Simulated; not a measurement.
## 1 ML Fe on Os(0001), hcp site, 2 substrate layers: parallel and opposed starts

Aim: find out whether 1 ML Fe on Os(0001), hcp site, 2 substrate layers carries moments, and which collinear order costs least.

Program: an electronic-structure code. Level of theory: PBE; plane-wave spin-polarised DFT, collinear, PAW, relaxation of atoms; PAW set soft_1. Results are calculated unless marked as measured.

Most raw output is cut from this account.

In doubt: couplings from runs with rigid moments are approximate, which bears on exchange couplings and what follows from them.

**1. The starting structure**

The cell holds 3 atoms: 2 Os and 1 Fe. Cell: a = 2.734 Å, b = 2.734 Å, c = 18.260 Å, α = 90.0°, β = 90.0°, γ = 120.0°. pseudomorphic film on a typed substrate lattice, hard-sphere layer spacings, unrelaxed, 14 A of vacuum. Vacuum lies along c.

**2. Coarse relaxation**

The free atoms are relaxed at fixed cell.

File input.yaml:

```yaml
crystal:
  lattice:
    - [2.7341, 0.0, 0.0]
    - [-1.36705, 2.3678, 0.0]
    - [0.0, 0.0, 18.25976]
  atoms:
    - { symbol: Os, position: [0.0, 0.0, 0.383357] }
    - { symbol: Os, position: [0.666667, 0.333333, 0.501641] }
    - { symbol: Fe, position: [0.0, 0.0, 0.616643], spin: 2.8 }
magnetization:
  spin_polarized: true
kpoints:
  mp_grid: { grid: [12, 12, 1] }
hamiltonian:
  xc: pbe
  pseudopotentials: { kind: paw, paw: { folder: soft_1 } }
scf:
  occupations: { method: fermi_dirac, width: 0.15 }
  lower_state_search: "off"
relax:
  adjacent_minimum: "off"
  f_tol: 0.05
  max_steps: 40
```

Launch:

```
$ dft run input.yaml --threads 4 --pin off --max-ram 8192MiB --backend cpu --events-out ev --progress --plain --runs-dir out
```

Wall time 24 s (4 threads of Arm Neoverse N1, shared host); peak memory 0.45 GiB.

Relaxation path:

| step | energy less that of the first step (eV) | largest force component (eV/Å) |
| --- | --- | --- |
| 1 | 0.0000 | 0.9782 |
| 2 | 0.0670 | 2.1100 |
| 3 | -0.0453 | 0.2653 |
| 4 | -0.0473 | 0.0434 |
| 5 | -0.0473 | 0.0433 |

Relaxation step 2 was tried and not accepted.

Forces are held to the 6 operations that the run works with; a distortion that breaks them can't arise in this run.

The atoms that moved most (Å):

| atom | dx | dy | dz | length |
| --- | --- | --- | --- | --- |
| Os1 | 0.000 | 0.000 | 0.065 | 0.065 |
| Fe3 | 0.000 | 0.000 | -0.057 | 0.057 |
| Os2 | 0.000 | 0.000 | -0.008 | 0.008 |

The relaxed structure:

```xyz
3
Lattice="2.7341 0.0000 0.0000 -1.3670 2.3678 0.0000 0.0000 0.0000 18.2598" Properties=species:S:1:pos:R:3
Os    0.0000    0.0000    7.0648
Os    1.3670    0.7893    9.1522
Fe    0.0000    0.0000   11.2026
```

The relaxation ends 16 meV an atom lower, with a largest force component of 0.043 eV/Å.

**3. Relaxation**

The relaxation goes on from the geometry reached so far.

input.yaml, the sections that differ from step 2:

```yaml
crystal:
  lattice:
    - [2.73409997, 0.0, 0.0]
    - [-1.36704998, 2.36780003, 0.0]
    - [0.0, 0.0, 18.25976]
  atoms:
    - { symbol: Os, position: [0.0, 0.0, 0.38690732] }
    - { symbol: Os, position: [0.66666667, 0.33333333, 0.50122143] }
    - { symbol: Fe, position: [0.0, 0.0, 0.61351225], spin: 2.8 }
kpoints:
  mp_grid: { grid: [18, 18, 1] }
relax:
  adjacent_minimum: "off"
  f_tol: 0.01
  max_steps: 60
# magnetization, hamiltonian, scf: as in step 2
```

Wall time 30 s (4 threads); peak memory 0.53 GiB; 1.9 min of CPU time.

Hardly anything moved in the relaxation; the energy changed by under 0.2 meV an atom.

**4. Order 1, typed as ferro +**

The first start has every moment pointing the same way.

input.yaml, the sections that differ from step 3:

```yaml
crystal:
  lattice:
    - [2.73409997, 0.0, 0.0]
    - [-1.36704998, 2.36780003, 0.0]
    - [0.0, 0.0, 18.25976]
  atoms:
    - { symbol: Os, position: [0.0, 0.0, 0.38703485] }
    - { symbol: Os, position: [0.66666667, 0.33333333, 0.50132545] }
    - { symbol: Fe, position: [0.0, 0.0, 0.6132807], spin: 2.8 }
checkpoint:
  write: ground.run
  compress: false
  write_wavefunctions: false
  write_every: 100000
# magnetization, kpoints, hamiltonian, scf: as in step 3
# relax: removed
```

Run time: 16 s. Hardware: 4 threads; peak memory 0.48 GiB.

Site moment by atom:

| atom | site moment (μB) |
| --- | --- |
| Os1 | -0.14 |
| Os2 | -0.13 |
| Fe3 | 2.51 |

The run ends ferromagnetic, with moments up to 2.51 μB.

**5. Start 2: antiferro q=(0,1/2,0) +−**

Wavevectors q are in fractions of the reciprocal vectors of the first cell as typed.

Now an order with opposed moments, at the same cutoff and smearing.

This order needs a doubled cell of 6 atoms.

input.yaml, the sections that differ from step 4:

```yaml
crystal:
  lattice:
    - [2.73409997, 0.0, 0.0]
    - [-2.73409996, 4.73560006, 0.0]
    - [0.0, 0.0, 18.25976]
  atoms:
    - { symbol: Os, position: [0.0, 0.0, 0.38703485] }
    - { symbol: Os, position: [0.0, 0.5, 0.38703485] }
    - { symbol: Os, position: [0.66666667, 0.166666665, 0.50132545] }
    - { symbol: Os, position: [0.66666667, 0.666666665, 0.50132545] }
    - { symbol: Fe, position: [0.0, 0.0, 0.6132807], spin: 2.8 }
    - { symbol: Fe, position: [0.0, 0.5, 0.6132807], spin: -2.8 }
kpoints:
  mp_grid: { grid: [18, 9, 1] }
# magnetization, hamiltonian, scf, checkpoint: as in step 4
```

Elapsed: 41 s, on 4 threads; peak memory 1.1 GiB.

Site moment by atom:

| atom | site moment (μB) |
| --- | --- |
| Os1 | 0.06 |
| Os2 | -0.06 |
| Os3 | -0.01 |
| Os4 | 0.01 |
| Fe5 | 2.47 |
| Fe6 | -2.47 |

The run ends antiferromagnetic, with moments up to 2.47 μB, 25.2 meV an atom below the first run in free energy.

**6. Ranking**

Lowest of the starts tried; no proof of the ground state. Ranking, by row:

| typed order | final state | order kept | energy over the lowest (meV an atom) | energy (meV a magnetic atom) | largest moment (μB) | net moment (μB a cell) | atoms |
| --- | --- | --- | --- | --- | --- | --- | --- |
| antiferro q=(0,1/2,0) +- | antiferromagnetic | yes | 0 | 0 | 2.472 | 0 | 6 |
| ferro + | ferromagnetic | yes | 25.16 | 75.47 | 2.511 | 2.216 | 3 |

**7. What came out**

```
lowest state found                : antiferromagnetic (typed antiferro q=(0,1/2,0) +−)
largest site moment in that state : 2.47 μB
net moment a cell in that state   : 0 μB
next state                        : ferromagnetic, 75.5 meV a magnetic atom higher
```

**Reading.** Of the runs that finished, the antiferromagnetic state from the start «antiferro q=(0,1/2,0) +−» lies lowest, with moments up to 2.47 μB, 75 meV a magnetic atom below the next, a ferromagnetic state. The moments on Fe change by no more than 2 % between the orders, so they keep their size. A coupling run on the lowest state with moments reads a negative rotation (-19 meV a cell at q = (0.29, -0.29, 0.00) of its cell, a point of a coarse mesh), so another order, collinear or not, may lie lower; for orders in the ranking the self-consistent energies outweigh this reading. These are free energies at a smearing of 0.15 eV.

What this leaves open: Only free energies at a smearing of 0.15 eV are compared; with states at the Fermi level the differences shift at zero width. Only the starts of this study were tried; further patterns, canted and longer-period orders are not in the ranking. The program's own search for lower states was off in the run that this rests on.

[Logs and program files are shortened in this print: banners, set-up blocks, solver, clock and traceback lines can be left out without a mark of their own.]

[Logs are printed without paths, hosts, clocks, repeated set-up lines and the standing remarks that a program may print on its own settings, such as how far it seeks lower states.]

[Hosts, paths, dates, database ids (printed as entryN), source tags and the programs' standing remarks are cut or masked in the printed files.]

[Where a cell is said to come from a database of computed structures, the database is the Materials Project.]
